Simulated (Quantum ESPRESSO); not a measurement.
# 2H-MoSe2, 2 layers, AA' stacking: a series in biaxial strain, part 3 of 7

Aim: how the results for 2H-MoSe2, 2 layers, AA' stacking change with biaxial strain.

Quantum ESPRESSO 7.5; plane-wave DFT, PBE, GBRV ultrasoft pseudopotentials.

So far. Step 2 (Variable-cell relaxation of the reference):  The last row is no step: it is a fresh SCF in the final cell with a new plane-wave basis, +1 meV from the row before. Step 3 (Relaxing the ions, -4 %): The relaxation lowers the energy by 14 meV an atom.

### Step 5. Electrostatic potential, -4 %

plot_num = 11 writes the bare and Hartree potential, from which vacuum levels or, in a crystal, the mean potential are read.

m0.pot.in reads:

```
&inputpp
  prefix = 'm0.scf'
  outdir = './out'
  filplot = 'm0.pot.dat'
  plot_num = 11
/
```

Started as:

```
OMP_NUM_THREADS=1 mpirun -n 4 pp.x -in m0.pot.in > m0.pot.out
```

The log of the run:

```text
[banner, memory and clock lines left out]
Program POST-PROC v.7.5 starts

          URL

     ./out/m0.scf.save/

     IMPORTANT: XC functional enforced from input :
     Exchange-correlation= PBE
                           (   1   4   3   4   0   0   0)
     Any further DFT definition will be discarded
     Please, verify this is what you really want

     negative rho (up, down):  2.642E-03 0.000E+00

     Calling punch_plot, plot_num =  11
     Writing data to file  m0.pot.dat
     Message from routine chdens:
     namelist plot not found or invalid, exiting
```

Wall time 1 s (4 MPI ranks of Arm Neoverse V1, shared host); peak memory 0.09 GiB; 3.7 s of CPU time.

This step gave:

```
slope of the potential above                                          : 1.05e-4 eV/Å
upper vacuum line continued to the top atoms, over the valence top    : 5.067 eV
slope of the potential below                                          : -4.12e-5 eV/Å
lower vacuum line continued to the bottom atoms, over the valence top : 5.067 eV
vacuum level at the upper face over the valence top of the mesh       : 5.068 eV
vacuum level at the lower face over the valence top of the mesh       : 5.068 eV
```

The potential energy, planar mean oscillates, so the rows of the table below give means over windows of 1 Å about each position, cut where the curve ends. Its maxima inside the range that stand out by 2 % of the span (Å: eV): 8.4: -5.00, 10.3: -4.99, 12.6: 3.98, 15.0: -4.99, 16.8: -5.00. Its minima: 7.6: -18.1, 9.4: -27.6, 11.1: -18.2, 14.2: -18.2, 15.9: -27.6, 17.7: -18.1.

Electrostatic potential energy of an electron; zero at the highest filled level of the SCF mesh. Table of potential energy, planar mean by z; means over each step:

```
z (Å)  potential energy, planar mean (eV)
    0                                5.07
    1                                5.07
    2                                5.07
    3                                5.07
    4                                5.07
    5                                5.03
    6                                4.43
    7                               -5.22
    8                               -12.2
    9                               -17.9
   10                               -12.0
   11                               -14.4
   12                              -0.393
   13                                2.31
   14                               -13.3
   15                               -9.04
   16                               -21.7
   17                               -9.42
   18                               -10.4
   19                                3.68
   20                                5.00
   21                                5.06
   22                                5.07
   23                                5.07
   24                                5.07
   25                                5.07
```

### Step 6. Bands along a path, -4 %

Bands along a path place the edges.

m0.bands.in reads:

```
&control
  prefix = 'm0.bands'
  outdir = './out'
  pseudo_dir = './pseudo'
  calculation = 'bands'
/
&system
  ibrav = 0
  nat = 6
  ntyp = 2
  ecutwfc = 40
  ecutrho = 200
  occupations = 'smearing'
  smearing = 'fd'
  degauss = 0.002
  nbnd = 32
/
&electrons
  conv_thr = 1e-07
  mixing_beta = 0.4
  electron_maxstep = 120
  mixing_mode = 'plain'
/
ATOMIC_SPECIES
  Se  78.9710  se_pbe_v1.uspp.F.UPF
  Mo  95.9500  mo_pbe_v1.uspp.F.UPF
CELL_PARAMETERS angstrom
  3.15058509024000 0.00000000000000 0.00000000000000
  -1.57529254560000 2.72848672512000 0.00000000000000
  0.00000000000000 0.00000000000000 25.26212734700000
ATOMIC_POSITIONS crystal
  Se  0.333333333300 0.666666666700 0.302277329500
  Mo  0.000000000000 0.000000000000 0.370498453000
  Se  0.333333333300 0.666666666700 0.438739786200
  Se  0.000000000000 0.000000000000 0.561260213800
  Mo  0.333333333300 0.666666666700 0.629501547000
  Se  0.000000000000 0.000000000000 0.697722670500
K_POINTS crystal_b
4
  0.0000000000 0.0000000000 0.0000000000 12
  0.5000000000 0.0000000000 0.0000000000 12
  0.3333333333 0.3333333333 0.0000000000 12
  0.0000000000 0.0000000000 0.0000000000 1
```

Started as:

```
cp -r out/m0.scf.save out/m0.bands.save
cp out/m0.scf.xml out/m0.bands.xml
OMP_NUM_THREADS=1 mpirun -n 4 pw.x -nk 4 -in m0.bands.in > m0.bands.out
```

The log of the run:

```text
[banner, memory and clock lines left out]
Program PWSCF v.7.5 starts

          URL

     Atomic positions and unit cell read from directory:
     ./out/m0.bands.save/

     Message from routine setup:
     using ibrav=0 with symmetry is DISCOURAGED, use correct ibrav instead

     G-vector sticks info

     bravais-lattice index     =            0
     lattice parameter (alat)  =       5.9537  a.u.
     unit-cell volume          =    1465.4789 (a.u.)^3
     number of atoms/cell      =            6
     number of atomic types    =            2
     number of electrons       =        52.00
     number of Kohn-Sham states=           32
     kinetic-energy cutoff     =      40.0000  Ry
     charge density cutoff     =     200.0000  Ry
     Exchange-correlation= SLA  PW   PBE  PBE
                           (   1   4   3   4   0   0   0)

     celldm(1)=   5.953743  celldm(2)=   0.000000  celldm(3)=   0.000000
     celldm(4)=   0.000000  celldm(5)=   0.000000  celldm(6)=   0.000000

     crystal axes: (cart. coord. in units of alat)
               a(1) = (   1.000000   0.000000   0.000000 )
               a(2) = (  -0.500000   0.866025   0.000000 )
               a(3) = (   0.000000   0.000000   8.018234 )

     reciprocal axes: (cart. coord. in units 2 pi/alat)
               b(1) = (  1.000000  0.577350 -0.000000 )
               b(2) = (  0.000000  1.154701  0.000000 )
               b(3) = (  0.000000 -0.000000  0.124716 )

     PseudoPot. # 1 for Se read from file:
     ./pseudo/se_pbe_v1.uspp.F.UPF
     Pseudo is Ultrasoft + core correction, Zval =  6.0
     Generated by new atomic code, or converted to UPF format
     Using radial grid of  877 points,  6 beta functions with:
                l(1) =   0
                l(2) =   0
                l(3) =   1
                l(4) =   1
                l(5) =   2
                l(6) =   2
     Q(r) pseudized with  8 coefficients,  rinner =    1.300   1.300   1.300
                                                       1.300   1.300

     PseudoPot. # 2 for Mo read from file:
     ./pseudo/mo_pbe_v1.uspp.F.UPF
     Pseudo is Ultrasoft + core correction, Zval = 14.0
     Generated by new atomic code, or converted to UPF format
     Using radial grid of  889 points,  6 beta functions with:
                l(1) =   0
                l(2) =   0
                l(3) =   1
                l(4) =   1
                l(5) =   2
                l(6) =   2
     Q(r) pseudized with  6 coefficients,  rinner =    1.000   1.000   1.000
                                                       1.000   1.000

     atomic species   valence    mass     pseudopotential
     Se                6.00    78.97100     Se( 1.00)
     Mo               14.00    95.95000     Mo( 1.00)

     12 Sym. Ops., with inversion, found ( 6 have fractional translation)

   Cartesian axes

     site n.     atom                  positions (alat units)
         1        Se     tau(   1) = (  -0.0000000   0.5773503   2.4237303  )
         2        Mo     tau(   2) = (   0.0000000   0.0000000   2.9707432  )
         3        Se     tau(   3) = (  -0.0000000   0.5773503   3.5179181  )
         4        Se     tau(   4) = (   0.0000000   0.0000000   4.5003155  )
         5        Mo     tau(   5) = (  -0.0000000   0.5773503   5.0474905  )
         6        Se     tau(   6) = (   0.0000000   0.0000000   5.5945034  )

     number of k points=    37  Fermi-Dirac smearing, width (Ry)=  0.0020
                       cart. coord. in units 2pi/alat
        k(    1) = (   0.0000000   0.0000000   0.0000000), wk =   0.0540541
        k(    2) = (   0.0416667   0.0240563   0.0000000), wk =   0.0540541
        k(    3) = (   0.0833333   0.0481125   0.0000000), wk =   0.0540541
        k(    4) = (   0.1250000   0.0721688   0.0000000), wk =   0.0540541
        k(    5) = (   0.1666667   0.0962250   0.0000000), wk =   0.0540541
        k(    6) = (   0.2083333   0.1202813   0.0000000), wk =   0.0540541
        k(    7) = (   0.2500000   0.1443376   0.0000000), wk =   0.0540541
        k(    8) = (   0.2916667   0.1683938   0.0000000), wk =   0.0540541
        k(    9) = (   0.3333333   0.1924501   0.0000000), wk =   0.0540541
        k(   10) = (   0.3750000   0.2165064   0.0000000), wk =   0.0540541
        k(   11) = (   0.4166667   0.2405626   0.0000000), wk =   0.0540541
        k(   12) = (   0.4583333   0.2646189   0.0000000), wk =   0.0540541
        k(   13) = (   0.5000000   0.2886751   0.0000000), wk =   0.0540541
        k(   14) = (   0.4861111   0.3127314   0.0000000), wk =   0.0540541
        k(   15) = (   0.4722222   0.3367877   0.0000000), wk =   0.0540541
        k(   16) = (   0.4583333   0.3608439   0.0000000), wk =   0.0540541
        k(   17) = (   0.4444444   0.3849002   0.0000000), wk =   0.0540541
        k(   18) = (   0.4305556   0.4089564   0.0000000), wk =   0.0540541
        k(   19) = (   0.4166667   0.4330127   0.0000000), wk =   0.0540541
        k(   20) = (   0.4027778   0.4570690   0.0000000), wk =   0.0540541
        k(   21) = (   0.3888889   0.4811252   0.0000000), wk =   0.0540541
        k(   22) = (   0.3750000   0.5051815   0.0000000), wk =   0.0540541
        k(   23) = (   0.3611111   0.5292377   0.0000000), wk =   0.0540541
        k(   24) = (   0.3472222   0.5532940   0.0000000), wk =   0.0540541
        k(   25) = (   0.3333333   0.5773503   0.0000000), wk =   0.0540541
        k(   26) = (   0.3055556   0.5292377   0.0000000), wk =   0.0540541
        k(   27) = (   0.2777778   0.4811252   0.0000000), wk =   0.0540541
        k(   28) = (   0.2500000   0.4330127   0.0000000), wk =   0.0540541
        k(   29) = (   0.2222222   0.3849002   0.0000000), wk =   0.0540541
        k(   30) = (   0.1944444   0.3367877   0.0000000), wk =   0.0540541
        k(   31) = (   0.1666667   0.2886751   0.0000000), wk =   0.0540541
        k(   32) = (   0.1388889   0.2405626   0.0000000), wk =   0.0540541
        k(   33) = (   0.1111111   0.1924501   0.0000000), wk =   0.0540541
        k(   34) = (   0.0833333   0.1443376   0.0000000), wk =   0.0540541
        k(   35) = (   0.0555556   0.0962250   0.0000000), wk =   0.0540541
        k(   36) = (   0.0277778   0.0481125   0.0000000), wk =   0.0540541
        k(   37) = (   0.0000000   0.0000000   0.0000000), wk =   0.0540541

     Dense  grid:    70229 G-vectors     FFT dimensions: (  27,  27, 216)

     Smooth grid:    49843 G-vectors     FFT dimensions: (  24,  24, 200)

     The potential is recalculated from file :
     ./out/m0.bands.save/charge-density

     negative rho (up, down):  2.642E-03 0.000E+00
     Starting wfcs are   42 randomized atomic wfcs

     Band Structure Calculation
     Davidson diagonalization with overlap
[...]
3.1438   3.2672   5.8212   5.8329   5.9943   6.2464   6.8829   7.2515

          k = 0.4583 0.3608 0.0000 (  6278 PWs)   bands (ev):

   -57.2338 -57.2338 -31.5637 -31.5637 -31.4375 -31.4375 -31.2803 -31.2803
    -9.0314  -8.9388  -8.9360  -8.9018  -2.7370  -2.5732  -1.9905  -1.9063
    -0.7034  -0.3876   0.5744   0.6464   1.0245   1.2542   2.0752   2.1446
     3.1497   3.2655   5.7602   5.8178   6.0700   6.3167   6.9826   6.9959

          k = 0.4444 0.3849 0.0000 (  6290 PWs)   bands (ev):

   -57.2333 -57.2333 -31.5572 -31.5572 -31.4365 -31.4365 -31.2931 -31.2931
    -9.0024  -8.9145  -8.9085  -8.8747  -2.6564  -2.4965  -1.9709  -1.9080
    -0.6707  -0.3614   0.4375   0.5529   1.0247   1.2800   1.7562   1.8572
     3.1544   3.2699   5.7019   5.8010   6.1517   6.3839   6.6950   7.0655

          k = 0.4306 0.4090 0.0000 (  6300 PWs)   bands (ev):

   -57.2327 -57.2327 -31.5490 -31.5490 -31.4353 -31.4353 -31.3087 -31.3087
    -8.9677  -8.8862  -8.8747  -8.8414  -2.5545  -2.3998  -1.9505  -1.9138
    -0.6351  -0.3355   0.3048   0.4547   1.0167   1.2840   1.4081   1.5343
     3.1623   3.2821   5.6494   5.7772   6.2174   6.4362   6.4404   6.8273

          k = 0.4167 0.4330 0.0000 (  6296 PWs)   bands (ev):

   -57.2320 -57.2320 -31.5392 -31.5392 -31.4340 -31.4340 -31.3267 -31.3267
    -8.9290  -8.8556  -8.8359  -8.8032  -2.4327  -2.2849  -1.9329  -1.9252
    -0.6016  -0.3162   0.1866   0.3571   0.9729   1.0835   1.1595   1.3047
     3.1778   3.3033   5.6031   5.7430   6.1027   6.3856   6.4656   6.6228

          k = 0.4028 0.4571 0.0000 (  6322 PWs)   bands (ev):

   -57.2314 -57.2313 -31.5279 -31.5279 -31.4326 -31.4326 -31.3463 -31.3463
    -8.8885  -8.8246  -8.7939  -8.7626  -2.2935  -2.1541  -1.9426  -1.9217
    -0.5759  -0.3131   0.0895   0.2545   0.7033   0.8320   1.0072   1.2661
     3.2040   3.3340   5.5618   5.6969   5.8919   6.3559   6.4668   6.5758

          k = 0.3889 0.4811 0.0000 (  6320 PWs)   bands (ev):

   -57.2307 -57.2307 -31.5154 -31.5154 -31.4312 -31.4312 -31.3668 -31.3668
    -8.8485  -8.7952  -8.7508  -8.7223  -2.1435  -2.0108  -1.9611  -1.9193
    -0.5647  -0.3461   0.0098   0.1190   0.4667   0.5292   0.9843   1.2234
     3.2410   3.3735   5.5243   5.6381   5.7143   6.2028   6.5553   6.6042

          k = 0.3750 0.5052 0.0000 (  6306 PWs)   bands (ev):

   -57.2301 -57.2301 -31.5020 -31.5020 -31.4300 -31.4300 -31.3874 -31.3874
    -8.8113  -8.7696  -8.7097  -8.6857  -2.0395  -1.9285  -1.9248  -1.8582
    -0.5799  -0.4598  -0.0742  -0.0291   0.3112   0.3498   0.9662   1.1697
     3.2857   3.4186   5.4912   5.5523   5.6017   6.0810   6.6351   6.6391

          k = 0.3611 0.5292 0.0000 (  6326 PWs)   bands (ev):

   -57.2296 -57.2296 -31.4883 -31.4883 -31.4291 -31.4291 -31.4069 -31.4069
    -8.7795  -8.7504  -8.6740  -8.6563  -2.0476  -1.9421  -1.7706  -1.7107
    -0.6638  -0.6439  -0.1625  -0.1116   0.2172   0.2951   0.9573   1.1089
     3.3309   3.4629   5.4635   5.4660   5.5387   5.9967   6.6747   6.6964

          k = 0.3472 0.5533 0.0000 (  6318 PWs)   bands (ev):

   -57.2293 -57.2293 -31.4757 -31.4757 -31.4284 -31.4284 -31.4232 -31.4232
    -8.7556  -8.7403  -8.6475  -8.6379  -2.0668  -1.9564  -1.6147  -1.5890
    -0.8704  -0.7473  -0.1989  -0.1523   0.2054   0.2596   0.9649   1.0476
     3.3660   3.4971   5.4112   5.4544   5.4921   5.9488   6.7074   6.7302

          k = 0.3333 0.5774 0.0000 (  6318 PWs)   bands (ev):

   -57.2292 -57.2292 -31.4696 -31.4696 -31.4307 -31.4307 -31.4282 -31.4282
    -8.7417  -8.7417  -8.6344  -8.6344  -2.0751  -1.9630  -1.5390  -1.5390
    -0.9665  -0.8024  -0.1835  -0.1835   0.2281   0.2281   0.9956   0.9956
     3.3798   3.5105   5.3953   5.4629   5.4629   5.9339   6.7308   6.7308

          k = 0.3056 0.5292 0.0000 (  6334 PWs)   bands (ev):

   -57.2297 -57.2297 -31.4847 -31.4847 -31.4293 -31.4293 -31.4094 -31.4094
    -8.7889  -8.7524  -8.6842  -8.6631  -2.0307  -1.9220  -1.7200  -1.6788
    -0.6794  -0.6102  -0.2576  -0.0918   0.1649   0.2981   0.9708   1.1333
     3.3191   3.4498   5.4092   5.4770   5.5409   5.9823   6.6500   6.7174

          k = 0.2778 0.4811 0.0000 (  6308 PWs)   bands (ev):

   -57.2315 -57.2315 -31.4984 -31.4984 -31.4328 -31.4328 -31.3754 -31.3754
    -8.9115  -8.8261  -8.8140  -8.7780  -1.9293  -1.8235  -1.8215  -1.7682
    -0.3516  -0.3245  -0.2131   0.0410   0.1194   0.3658   1.1162   1.3531
     3.1685   3.2933   5.3046   5.6112   5.6180   6.0948   6.5484   6.6023

          k = 0.2500 0.4330 0.0000 (  6302 PWs)   bands (ev):

   -57.2345 -57.2345 -31.4978 -31.4978 -31.4390 -31.4390 -31.3405 -31.3405
    -9.1324  -9.0129  -8.9959  -8.9307  -1.9047  -1.8049  -1.5637  -1.4901
    -0.4371  -0.2094  -0.0331   0.1793   0.3867   0.5699   1.3970   1.6156
     3.0127   3.1217   5.0576   5.5478   5.7663   6.2188   6.4449   6.4462

          k = 0.2222 0.3849 0.0000 (  6262 PWs)   bands (ev):

   -57.2389 -57.2389 -31.4812 -31.4812 -31.4479 -31.4479 -31.3069 -31.3069
    -9.4396  -9.3027  -9.2055  -9.1010  -1.7726  -1.6345  -1.1790  -1.0905
    -0.4849  -0.2142  -0.0923   0.2357   0.8905   0.9446   1.7332   1.8830
     2.9141   3.0061   4.7749   5.3309   5.8666   6.2536   6.2681   6.3287

          k = 0.1944 0.3368 0.0000 (  6262 PWs)   bands (ev):

   -57.2443 -57.2443 -31.4590 -31.4589 -31.4494 -31.4494 -31.2758 -31.2758
    -9.7917  -9.6400  -9.4330  -9.2956  -1.6158  -1.3673  -0.7978  -0.6248
    -0.4311  -0.2463  -0.0631   0.3126   1.3508   1.3694   2.0672   2.1224
     2.8540   2.9424   4.5910   5.1313   5.8712   6.0379   6.0900   6.3208

          k = 0.1667 0.2887 0.0000 (  6246 PWs)   bands (ev):

   -57.2505 -57.2505 -31.4716 -31.4715 -31.4052 -31.4052 -31.2480 -31.2480
   -10.1525  -9.9900  -9.6634  -9.4987  -1.6154  -1.1597  -0.5224  -0.3617
    -0.2614   0.0007   0.2858   0.5187   1.7406   1.7767   2.3091   2.3574
     2.7501   2.8546   4.6080   5.0945   5.8183   5.8686   5.9611   6.2549

          k = 0.1389 0.2406 0.0000 (  6236 PWs)   bands (ev):

   -57.2570 -57.2570 -31.4848 -31.4848 -31.3531 -31.3531 -31.2242 -31.2242
   -10.4946 -10.3248  -9.8815  -9.6944  -1.8112  -1.2316  -0.2454  -0.0691
    -0.0113   0.3744   0.8687   0.9590   2.0462   2.0514   2.4217   2.5528
     2.6049   2.7668   4.8245   5.2352   5.7866   5.8718   5.9715   6.1668

          k = 0.1111 0.1925 0.0000 (  6226 PWs)   bands (ev):

   -57.2633 -57.2633 -31.4976 -31.4976 -31.2986 -31.2986 -31.2046 -31.2046
   -10.7977 -10.6234 -10.0749  -9.8698  -2.0822  -1.4699  -0.0471   0.3735
     0.4064   0.6847   1.4788   1.5267   2.0874   2.0958   2.4040   2.5962
     2.6095   2.9082   5.1876   5.4856   5.8453   6.0650   6.0974   6.1832

          k = 0.0833 0.1443 0.0000 (  6208 PWs)   bands (ev):

   -57.2689 -57.2689 -31.5090 -31.5089 -31.2478 -31.2478 -31.1894 -31.1894
   -11.0470 -10.8702 -10.2341 -10.0153  -2.3448  -1.7248   0.1225   0.8314
     0.8551   0.9919   1.9234   1.9342   2.0155   2.0472   2.4002   2.6416
     2.6629   3.1034   5.6753   5.8387   6.0309   6.1641   6.3534   6.4605

          k = 0.0556 0.0962 0.0000 (  6180 PWs)   bands (ev):

   -57.2733 -57.2733 -31.5179 -31.5178 -31.2064 -31.2064 -31.1786 -31.1786
   -11.2321 -11.0540 -10.3523 -10.1238  -2.5559  -1.9354   0.2624   1.2255
     1.2468   1.2840   1.7583   1.7661   2.3889   2.4129   2.4251   2.6632
     2.6882   3.2134   6.2322   6.2785   6.3316   6.3560   6.6199   6.7262

          k = 0.0278 0.0481 0.0000 (  6184 PWs)   bands (ev):

   -57.2761 -57.2761 -31.5235 -31.5235 -31.1793 -31.1793 -31.1721 -31.1721
   -11.3460 -11.1673 -10.4250 -10.1907  -2.6912  -2.0719   0.3542   1.4868
     1.5150   1.5166   1.6460   1.6527   2.4031   2.6178   2.6392   2.6769
     2.7011   3.2269   6.6031   6.6381   6.6942   6.7193   6.7738   6.8275

          k = 0.0000 0.0000 0.0000 (  6163 PWs)   bands (ev):

   -57.2771 -57.2771 -31.5255 -31.5255 -31.1699 -31.1699 -31.1699 -31.1699
   -11.3844 -11.2055 -10.4494 -10.2133  -2.7377  -2.1190   0.3859   1.5767
     1.6070   1.6070   1.6134   1.6134   2.4038   2.6853   2.6853   2.7063
     2.7063   3.2140   6.7240   6.7240   6.7797   6.7797   6.8814   6.8814

     XML data file, pseudopotentials, collected wavefunctions

                                        0.00s GPU  (     812 calls)
```

The job ended after 74 s (4 MPI ranks; peak memory 0.38 GiB).

This step gave:

* conduction bottom, on the run's zero: 4.591 eV
* gap by band count: 1.081 eV

Band numbers count within the set of bands kept for display. The electronic bands at the labelled points (eV, zero at the highest filled level of the SCF mesh; v1 is the highest filled band, c1 the lowest empty one):

```
  point     v4     v3     v2     v1    c1    c2    c3    c4
      Γ  -0.82  -0.80  -0.80  -0.30  3.21  3.21  3.27  3.27
halfway  -1.20  -1.06  -1.04  -1.00  1.45  1.82  2.38  2.51
      M  -0.95  -0.93  -0.38  -0.24  2.37  2.38  2.39  2.65
halfway  -2.35  -2.21  -0.33  -0.21  2.09  2.23  2.59  2.88
      K  -2.51  -2.51  -0.13   0.00  1.89  1.95  1.95  2.42
halfway  -1.20  -1.15  -0.76  -0.66  1.10  1.58  2.31  2.36
      Γ  -0.82  -0.80  -0.80  -0.30  3.21  3.21  3.27  3.27
```

Along this path the valence top lies at K and the conduction bottom between K and Γ.

(Part 3 of 7 ends here.)

[Logs are printed without paths, hosts, clocks, repeated set-up lines and the standing remarks that a program may print on its own settings, such as how far it seeks lower states.]

[Hosts, paths, dates, database ids (printed as entryN), source tags and the programs' standing remarks are cut or masked in the printed files.]

[Maps of the electrostatic potential energy from the unnamed code leave out the sawtooth potential of an applied field or a dipole correction, so their vacuum need not be flat; planar profiles and work functions include it.]
